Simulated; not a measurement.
# What other settings do to the phonons of AlN (model cell, started as CsCl type)

Aim: a phonon run on AlN (model cell, started as CsCl type) at the usual settings, then tests of other inputs against it.

Calculated with an electronic-structure code; DFT LDA, scalar-relativistic, plane waves, PAW; PAW set soft_1.

The structure was built from a prototype and need not be the compound's stable phase.

### 1. The structure

It takes space group Pm-3m (No. 221, cubic). The conventional cell has a = 2.570 Å, b = 2.570 Å, c = 2.570 Å, α = 90.00°, β = 90.00°, γ = 90.00°. Nearest to Al lie 8 N at 2.23 Å. Nearest to N lie 8 Al at 2.23 Å. Farther neighbours and most contacts between anions are not listed.

Structure file:

```
Al N
1.0
     2.56978    0.00000    0.00000
     0.00000    2.56978    0.00000
     0.00000    0.00000    2.56978
Al N
1 1
Direct
  0.00000 0.00000 0.00000
  0.50000 0.50000 0.50000
```

### 2. Zone-centre response

The cell comes from relaxations at this level that are not shown. The zone centre comes first: it holds the modes that light can see, as far as symmetry allows. No field response is asked, since the mesh shows no gap.

File input.yaml:

```yaml
crystal:
  lattice:
    - [2.569778269, 0.0, 0.0]
    - [0.0, 2.569778269, 0.0]
    - [0.0, 0.0, 2.569778269]
  atoms:
    - { symbol: Al, position: [0.0, 0.0, 0.0] }
    - { symbol: "N", position: [0.5, 0.5, 0.5] }
kpoints:
  mp_grid: { grid: [16, 16, 16] }
hamiltonian:
  xc: lda
  pseudopotentials: { kind: paw, paw: { folder: soft_1 }, xc_functional: pbe }
scf:
  occupations: { method: methfessel_paxton, width: 0.2 }
output:
  eigenvalues: true
phonons:
  method: dfpt
```

On the command line:

```bash
> dft run input.yaml --threads 4 --pin off --max-ram 10240MiB --backend cpu --events-out ev --progress --plain --runs-dir out
```

Numbers of over 12 decimals in the logs are rounded to 6 here.

Output:

```text
Engine: dft, aarch64-unknown-linux-gnu
Pseudopotentials: kind: paw
Pseudopotential: Al, paw, valence charge 3, recommended cutoff 420 eV (normal), soft_1/Al.paw
Pseudopotential: N, paw, valence charge 5, recommended cutoff 420 eV (normal), soft_1/N.paw
Functional definition: SPW92
  exchange = slater_x
  correlation = pw_c
Crystal: 2 atoms, lattice volume = 16.970 Å³
Basis set: ecut = 420 eV, 341 PW (Γ), exchange–correlation on 36×36×36 points (8 copies of the dense FFT grid, shifted against one another)
Bands: 8, of which v1, the nominal top of the filled ones, is band 4 counted from 1 (3 counted from 0)
Symmetry: 48 space group operations
k-points: 405 of 4096 (irreducible under 8 space group operations, time reversal used)
Non-local potential: Al, projectors of the file, l = 0: 2, l = 1: 2, l = 2: 1
Non-local potential: N, projectors of the file, l = 0: 2, l = 1: 2, l = 2: 1
PAW form: soft (Blöchl's): semilocal exchange-correlation on the pseudo side does not see the compensation charge
PAW frozen core: Al, regenerated for the run's functional, and the local potential with it (the file was generated under x = pbe(κ = 0.804, μ = 0.219515), c = pbe(β = 0.066725))
PAW frozen core: N, regenerated for the run's functional, and the local potential with it (the file was generated under x = pbe(κ = 0.804, μ = 0.219515), c = pbe(β = 0.066725))
PAW one-centre angular grid: Al, 110 points (default); XC on 64 Gauss nodes
PAW one-centre angular grid: N, 110 points (default); XC on 64 Gauss nodes
Initial density: superposition of atomic densities (chi_scale 0.1, normalization cell, long waves kept (reshape's long-wave potential 0.00 eV rms))
Initial wavefunctions: pseudopotential atomic-orbital guess
Functional: x = slater, c = lda
SCF iter   1: F=—  HF=-887.349381 eV  |F-HF|=—  |Δ(HF+E_count)|=         —  Δρ=1.17e-1  dr2=3.03e0  ethr=3.10e-3  ⟨swp⟩=4.9  Hψ=21692  notcnv=0
preconditioner: auto → none  [metal: Δε(μ)=0.074 eV  Ē_g=15.685 eV  σ=0.200 eV  W_gap=0.30  n_scr=0 (ndim 8)  ℏωp=25.5 eV  f_vac=0.000  D(μ)=0.05/eV (n_scr^D=0)]
SCF iter   2: F=—  HF=-886.531183 eV  |F-HF|=—  |Δ(HF+E_count)|=   8.18e-1  S|Δr|=    0.00e0  Δρ=3.43e-2  dr2=2.67e-1  ethr=3.10e-3  ⟨swp⟩=2.6  Hψ=9238  notcnv=0
SCF iter   3: F=—  HF=-886.444710 eV  |F-HF|=—  |Δ(HF+E_count)|=   8.65e-2  S|Δr|=    0.00e0  Δρ=5.68e-3  dr2=2.20e-3  ethr=3.10e-3  ⟨swp⟩=2.6  Hψ=5473  notcnv=0
SCF iter   4: F=—  HF=-886.443983 eV  |F-HF|=—  |Δ(HF+E_count)|=   7.27e-4  S|Δr|=    0.00e0  Δρ=7.31e-4  dr2=1.03e-4  ethr=2.74e-5  ⟨swp⟩=2.3  Hψ=5494  notcnv=0
SCF iter   5: F=—  HF=-886.443962 eV  |F-HF|=—  |Δ(HF+E_count)|=   2.13e-5  S|Δr|=    0.00e0  Δρ=1.63e-4  dr2=5.96e-6  ethr=1.29e-6  ⟨swp⟩=2.2  Hψ=4403  notcnv=0
SCF iter   6: F=—  HF=-886.443961 eV  |F-HF|=—  |Δ(HF+E_count)|=   1.17e-6  S|Δr|=    0.00e0  Δρ=3.84e-6  dr2=1.45e-9  ethr=7.45e-8  ⟨swp⟩=1.7  Hψ=3961  notcnv=0
SCF iter   7: F=—  HF=-886.443960 eV  |F-HF|=—  |Δ(HF+E_count)|=   1.77e-7  S|Δr|=    0.00e0  Δρ=1.31e-6  dr2=3.45e-10  ethr=1.81e-11  ⟨swp⟩=2.4  Hψ=4771  notcnv=0
SCF iter   8: F=-886.443960 eV  HF=-886.443960 eV  |F-HF|=3.75e-12  |Δ(HF+E_count)|=  8.29e-11  S|Δr|=    0.00e0  Δρ=1.87e-7  dr2=4.72e-12  ethr=1.00e-12  ⟨swp⟩=3.8  Hψ=12670  notcnv=0
the search or the solves at the SCF's close seem to have found levels that the self-consistency loop had missed (the run counts 3). By its estimate they hold under 1e-12 electrons; where the run keeps them, the occupations were computed again with them
SCF 1 converged in 8 iterations: F = -886.443960 eV  dr2 = 4.72e-12
  greatest PAW one-centre occupation: 0.801 electrons in one spin orbital (limit 2), on the N atom at site 1 (counted from 0), in its partial waves of l = 0
DFPT response loops at Γ: preconditioner auto → Kerker (q_TF=auto, 2.407 Å⁻¹) (partly filled bands, converged f_vac=0.000); β = 1.00, the filter's whole step (`scf.mixing.beta` (0.50) is not read by the response loops under this deck's `scf.mixing.preconditioner`; to damp them name `kerker` or `kerker_dos`, under which they read `scf.mixing.beta`, and type it under 1.00, their step now; both keys bind the ground state too); Broyden in place of MSR1
SCF converged after 8 iterations
Stability not checked: this state was not tested for a lower state beside it, because cold or Methfessel-Paxton smearing, or corrected tetrahedra, fill the levels in a way that the test cannot read (fill_not_monotonic; see scf.lower_state_search)
Free energy (F): -886.443960 eV
Harris-Foulkes:  -886.443960 eV  (|F-HF|=3.75e-12)
Internal energy: -886.443838 eV  (E = F + TS)
E sigma→0 (E₀):  -886.443930 eV
Entropy (-TS):   -0.000122 eV (-0.061 meV/atom)
Fermi energy:    12.290005 eV
--- Per-component energies (eV) ---
  E_band       = 41.111889
  E_kinetic    = 156.298935
  E_local      = -149.390444  (includes V_loc(G=0)·N_el)
  E_nonlocal   = 46.089765
  E_hartree    = 59.897294
  E_xc         = -98.468374
  E_vxc        = -107.404762  (∫ρ·V_xc dr)
  E_paw        = -563.325882  (= ΣΔE_a)
  E_vpaw       = -24.277022  (= ΣTr[D̂ρ^β])
  E_aug_tail   = 0.000858  (compensation charges beyond the density's cutoff)
  E_ewald      = -337.681752
  E_core_change = 0.135761  (= ΣΔE_core)
  E_smearing   = -0.000122  (= −TS)
  E_closure    = 0.000000  (closes the sum)
  Σ components = -886.443960   (vs F -886.443960, Δ=0.00e0)
--- Band table (eV; the first three rows and the last of 405) ---
  k-point 0: bands = ["-6.2508", "10.7122", "10.7122", "10.7122", "13.7332", "18.4979", "18.4979", "28.4071"]
  k-point 1: bands = ["-6.1822", "10.0652", "10.7472", "10.7472", "14.0731", "18.5794", "18.8300", "28.2654"]
  k-point 2: bands = ["-5.9785", "8.7061", "10.8488", "10.8488", "14.6358", "18.8226", "19.6366", "27.8481"]
  k-point 404: bands = ["0.7509", "7.1409", "7.1409", "7.1409", "13.7655", "13.7655", "13.7655", "20.2302"]
--- Phonons (Γ-DFPT): 2 representative perturbations + reference, on 405 of 4096 k-points (Σ response iterations 6) ---
  k mesh reduced under 8 symmetry operations, with k and −k counted as one. Each operation leaves every solved perturbation unchanged. A smaller set is not used because it would not reduce the number of displacements times k-points to solve
  ASR residual: 1.533e-4 → 0.000e0 eV/Å²; symmetrization residual: 1.109e-6 eV/Å²
  ASR residual per site (eV/Å²): 7.52e-6 1.53e-4
  Γ frequencies (cm⁻¹): -269.76 -269.76 -269.76 0.00 0.00 0.00
  non-analytic LO–TO correction: not included (Born effective charges unavailable; polar crystals: no LO–TO splitting at Γ)
```

Run time: 4.2 s. Hardware: 4 threads of Arm Neoverse V1, shared host; peak memory 0.42 GiB; 14 s of CPU time.

The column dr2 measures how far the density is from self-consistency, as an energy; F and HF (Harris–Foulkes) agree once it is small.

Numbers from this step:

* volume per atom: 8.485 Å³
* gap on the k-mesh: 0 eV
* sum-rule residual before enforcement: 1.53e-4 eV/Å²
* point group: m-3m
* highest optical mode at the zone centre (no LO-TO term): -269.8 cm⁻¹
* lowest optical zone-centre mode: -269.8 cm⁻¹

Patterns of degenerate modes are one choice out of their space. Modes at Γ, with each element's share of the kinetic energy (negative means imaginary):

| mode | frequency (cm⁻¹) | symmetry | Al % | N % |
| --- | --- | --- | --- | --- |
| 1 | -269.8 | T1u | 34 | 66 |
| 2 | -269.8 | T1u | 34 | 66 |
| 3 | -269.8 | T1u | 34 | 66 |
| 4 | 0.0 | acoustic | 66 | 34 |
| 5 | 0.0 | acoustic | 66 | 34 |
| 6 | 0.0 | acoustic | 66 | 34 |

Displacements in mode 2 (-269.8 cm⁻¹), the largest set to 1:
```
Al1  0.00  0.00 -0.52
N2   0.00  0.00  1.00
```

Before it was imposed, the acoustic sum rule was missed by 1.5e-4 eV/Å². Small misses are needed for a sound result but don't prove that mesh and cutoff are converged. The lowest optical mode is imaginary, 269.8i cm⁻¹, so the energy falls along it.

### 3. Phonons on a q mesh

Stability and thermal properties need the whole zone. Linear response on a 4×4×4 q mesh gives force constants as far as a supercell of that size would.

Changes to input.yaml since step 2:

```diff
@@ -19 +19,8 @@
   method: dfpt
+  qmesh: [4, 4, 4]
+  temperatures: { t_max: 1000, t_step: 50 }
+  qpath:
+    path:
+      - [[0.0, 0.0, 0.0], [0.0, 0.5, 0.0], [0.5, 0.5, 0.0], [0.0, 0.0, 0.0], [0.5, 0.5, 0.5], [0.0, 0.5, 0.0]]
+      - [[0.5, 0.5, 0.5], [0.5, 0.5, 0.0]]
+    npoints: 10
```

Output:

```text
[...]
Crystal: 2 atoms, lattice volume = 16.970 Å³
Basis set: ecut = 420 eV, 341 PW (Γ), exchange–correlation on 36×36×36 points (8 copies of the dense FFT grid, shifted against one another)
Bands: 8, of which v1, the nominal top of the filled ones, is band 4 counted from 1 (3 counted from 0)
Symmetry: 48 space group operations
k-points: 165 of 4096
[...]
SCF iter   1: F=—  HF=-887.349383 eV  |F-HF|=—  |Δ(HF+E_count)|=         —  Δρ=1.17e-1  dr2=3.03e0  ethr=3.10e-3  ⟨swp⟩=4.9  Hψ=8860  notcnv=0
[...]
SCF iter   8: F=-886.443960 eV  HF=-886.443960 eV  |F-HF|=3.52e-12  |Δ(HF+E_count)|=  8.56e-11  S|Δr|=    0.00e0  Δρ=1.79e-7  dr2=4.21e-12  ethr=1.00e-12  ⟨swp⟩=3.8  Hψ=5191  notcnv=0
[...]
SCF 1 converged in 8 iterations: F = -886.443960 eV  dr2 = 4.21e-12
[...]
iter 1 solved again at ethr=1.74e-7 eV; its pass at ethr=3.10e-3 eV (dr2=1.40e-5 eV) is discarded
SCF iter   1: F=—  HF=-886.443960 eV  |F-HF|=—  |Δ(HF+E_count)|=         —  Δρ=2.49e-7  dr2=6.08e-12  ethr=1.74e-7  ⟨swp⟩=2.2  Hψ=12355  notcnv=0
eigensolver tolerance schedule: the retry pair's looser diagonalisation over-reported the residual by 2294318.32 of it (diagonalisation noise at an unbounded share of the residual, at the tolerance the schedule requests for it); recorded, not acted on — ethr = c·dr2/N_el stays at c = 1.0e-1
[...]
SCF iter   2: F=—  HF=-886.443960 eV  |F-HF|=—  |Δ(HF+E_count)|=   1.18e-7  S|Δr|=    0.00e0  Δρ=1.23e-7  dr2=1.30e-12  ethr=1.00e-12  ⟨swp⟩=4.9  Hψ=5663  notcnv=0
SCF iter   3: F=-886.443960 eV  HF=-886.443960 eV  |F-HF|=4.55e-13  |Δ(HF+E_count)|=  2.27e-13  S|Δr|=    0.00e0  Δρ=7.03e-8  dr2=3.63e-13  ethr=1.00e-12  ⟨swp⟩=1.0  Hψ=3307  notcnv=0
SCF 2 converged in 3 iterations: F = -886.443960 eV  dr2 = 3.63e-13
phonons: the bands overlap, so this run is a metal and interpolates without the dipole-dipole term. If the crystal is really an insulator or semiconductor, its LO-TO splitting is missing
NSCF: frozen V_eff on 165 k-points
[...]
DFPT response loops at q = (0, 0, 0) (fractional): preconditioner auto → Kerker (q_TF=auto, 2.407 Å⁻¹) (partly filled bands, converged f_vac=0.000); β = 1.00, the filter's whole step (`scf.mixing.beta` (0.50) is not read by the response loops under this deck's `scf.mixing.preconditioner`; to damp them name `kerker` or `kerker_dos`, under which they read `scf.mixing.beta`, and type it under 1.00, their step now; both keys bind the ground state too); Broyden in place of MSR1
[...]
SCF converged after 8 iterations
[...]
Free energy (F): -886.443960 eV
[...]
Internal energy: -886.443838 eV  (E = F + TS)
E sigma→0 (E₀):  -886.443930 eV
Entropy (-TS):   -0.000122 eV (-0.061 meV/atom)
Fermi energy:    12.290005 eV
[...]
--- Band table (eV; the first three rows and the last of 165) ---
[...]
--- Phonons (Γ-DFPT): 2 representative perturbations + reference (Σ response iterations 6) ---
  ASR residual: 1.478e-4 → 0.000e0 eV/Å²; symmetrization residual: 1.097e-6 eV/Å²
  ASR residual per site (eV/Å²): 1.01e-5 1.48e-4
  Γ frequencies (cm⁻¹): -269.76 -269.76 -269.76 0.00 0.00 0.00
--- Phonons (arbitrary-q DFPT): 10 irreducible q on the 4×4×4 mesh ---
  q = [0.0000, 0.0000, 0.0000] (star 1, of the zone-centre solve; hermiticity 8.89e-7, symmetrization 1.14e-13): -269.76 -269.76 -269.76 -0.00 -0.00 0.00
  q = [0.0000, 0.0000, 0.2500] (star 6, 4 solved perturbations in 4032 linear systems a pass and spin channel, the states on 1296 of 4096 k-point pairs; hermiticity 2.26e-7, symmetrization 1.44e-14): -387.43 -387.43 -164.70 -164.70 327.20 431.51
[...]
q = [0.0000, 0.2500, -0.5000] (star 12, 6 solved perturbations on 1296 of 4096 k-point pairs; hermiticity 8.57e-8, symmetrization 1.18e-15): -706.87 -224.79 -151.99 207.11 507.49 559.21
[...]
sum rule: each row above includes the acoustic sum rule's correction from the zone centre's row sums; it moved no ω² by more than (1.69 cm⁻¹)²
  mesh force constants: q→R imaginary residual 2.93e-18; ASR residual 1.478e-4 → 0.000e0 eV/Å²; symmetrization residual 6.217e-15 eV/Å²
  interpolated dispersion: 62 rows × 6 modes
  density of states and harmonic sums: on the 24×24×24 q-mesh, interpolated from the force constants of a 4×4×4 supercell (no non-analytic term)
  largest difference from the sums on the solved wave vectors: F 3.41e-2 eV, S 4.40e-5 and C_V 1.33e-5 eV/K
  zero-point energy: 0.078294 eV/cell   skipped modes (ω ≤ 0): 1107, of them read as no rigid motion or as one in doubt: 1104 (2.416e0 modes/cell left out, lowest -1119.95 cm⁻¹)   left out of the sums: 4.03e-1 of the cell's modes: C_V's classical limit lies that fraction below 3 k_B per atom; for a crystal, a wire or a layer, F and S can be off by more, and a phonons.interpolated_qmesh denser along its periods is the remedy for the sampling
```

Run time: 97 s. Hardware: 4 threads; peak memory 0.99 GiB; 6.2 min of CPU time.

This step gave:

| Property | Result |
| --- | --- |
| sum-rule residual before enforcement | 1.48e-4 eV/Å² |
| lowest frequency on the path | -1120 cm⁻¹ |
| highest frequency on the path or at a solved wavevector | 593.4 cm⁻¹ |
| lowest mode on the q mesh (acoustic modes at Γ apart) | -1120 cm⁻¹ |

Frequencies (cm⁻¹) solved at each irreducible wavevector; negative means imaginary. Frequencies by wavevector, by row:

| q in reciprocal lattice units | star | mode 1 | mode 2 | mode 3 | mode 4 | mode 5 | mode 6 |
| --- | --- | --- | --- | --- | --- | --- | --- |
| 0 0 0 | 1 | -269.8 | -269.8 | -269.8 | 0 | 0 | 0 |
| 0 0 0.25 | 6 | -387.4 | -387.4 | -164.7 | -164.7 | 327.2 | 431.5 |
| 0 0 -0.5 | 3 | -561.6 | -561.6 | -221.8 | -221.8 | 479.3 | 593.4 |
| 0 0.25 0.25 | 12 | -496.9 | -196 | 167.2 | 252.8 | 412.9 | 435.2 |
| 0 0.25 -0.5 | 12 | -706.9 | -224.8 | -152 | 207.1 | 507.5 | 559.2 |
| 0 -0.5 -0.5 | 3 | -1120 | -233.9 | 316.8 | 316.8 | 519.8 | 519.8 |
| 0.25 0.25 0.25 | 8 | -140 | -62.5 | -62.5 | 341.8 | 341.8 | 478.7 |
| 0.25 0.25 -0.5 | 12 | -366.8 | -319.5 | 181.5 | 194.8 | 480.6 | 518.1 |
| 0.25 -0.5 -0.5 | 6 | -522.5 | 198.9 | 276.4 | 276.4 | 470.3 | 470.3 |
| -0.5 -0.5 -0.5 | 1 | 246.1 | 246.1 | 246.1 | 368.9 | 368.9 | 368.9 |

Symmetry leaves 10 wavevectors to solve. The lowest mode among them, the acoustic zeros apart, lies at q = (0, -0.5, -0.5) and is imaginary, 1120.0i cm⁻¹, so the energy falls along it.

### 4. Test: SCF threshold 0.001 eV

The change under test: SCF threshold 0.001 eV. Left out, the threshold of a response run is 1e-10 eV or tighter, since second derivatives need a tighter ground state than energies do; the typed value is looser. Against the base run the input also has a 2×2×2 q mesh and a cap on SCF iterations.

Changes to input.yaml since step 3:

```diff
@@ -15,2 +15,4 @@
   occupations: { method: methfessel_paxton, width: 0.2 }
+  max_iter: 80
+  convergence: { dr2_threshold: 0.001 }
 output:
@@ -19,3 +21,3 @@
   method: dfpt
-  qmesh: [4, 4, 4]
+  qmesh: [2, 2, 2]
   temperatures: { t_max: 1000, t_step: 50 }
```

Output:

```text
[...]
Crystal: 2 atoms, lattice volume = 16.970 Å³
Basis set: ecut = 420 eV, 341 PW (Γ), exchange–correlation on 36×36×36 points (8 copies of the dense FFT grid, shifted against one another)
Bands: 8, of which v1, the nominal top of the filled ones, is band 4 counted from 1 (3 counted from 0)
Symmetry: 48 space group operations
k-points: 165 of 4096
[...]
SCF iter   1: F=—  HF=-887.349383 eV  |F-HF|=—  |Δ(HF+E_count)|=         —  Δρ=1.17e-1  dr2=3.03e0  ethr=3.10e-3  ⟨swp⟩=4.9  Hψ=8860  notcnv=0
[...]
SCF iter   6: F=-886.443960 eV  HF=-886.443960 eV  |F-HF|=1.05e-11  |Δ(HF+E_count)|=   1.47e-6  S|Δr|=    0.00e0  Δρ=2.98e-6  dr2=8.84e-10  ethr=7.39e-8  ⟨swp⟩=8.8  Hψ=8873  notcnv=0
SCF 1 converged in 6 iterations: F = -886.443960 eV  dr2 = 8.84e-10
[...]
SCF iter   2: F=-886.443960 eV  HF=-886.443960 eV  |F-HF|=2.96e-11  |Δ(HF+E_count)|=   4.88e-9  S|Δr|=    0.00e0  Δρ=1.34e-6  dr2=1.74e-10  ethr=1.14e-11  ⟨swp⟩=4.1  Hψ=5096  notcnv=0
SCF 2 converged in 2 iterations: F = -886.443960 eV  dr2 = 1.74e-10
[...]
SCF converged after 6 iterations
[...]
Free energy (F): -886.443960 eV
[...]
Internal energy: -886.443838 eV  (E = F + TS)
E sigma→0 (E₀):  -886.443930 eV
Entropy (-TS):   -0.000122 eV (-0.061 meV/atom)
Fermi energy:    12.290003 eV
[...]
--- Band table (eV; the first three rows and the last of 165) ---
[...]
ASR residual: 7.971e-4 → 0.000e0 eV/Å²; symmetrization residual: 2.410e-8 eV/Å²
  ASR residual per site (eV/Å²): 7.97e-4 6.17e-4
  Γ frequencies (cm⁻¹): -269.76 -269.76 -269.76 0.00 0.00 0.00
--- Phonons (arbitrary-q DFPT): 4 irreducible q on the 2×2×2 mesh ---
[...]
interpolated dispersion: 62 rows × 6 modes
[...]
```

The job ended after 17 s (4 threads; peak memory 0.51 GiB; 62 s of CPU time).

The run finished. A setting was moved off its sound value on purpose, so it serves as a test and not as the result.

The fault put into the input: an SCF threshold too loose for phonons.

[end of part 1 of 2]

[Logs are printed without paths, hosts, clocks, repeated set-up lines and the standing remarks that a program may print on its own settings, such as how far it seeks lower states.]

[Hosts, paths, dates, database ids (printed as entryN), source tags and the programs' standing remarks are cut or masked in the printed files.]
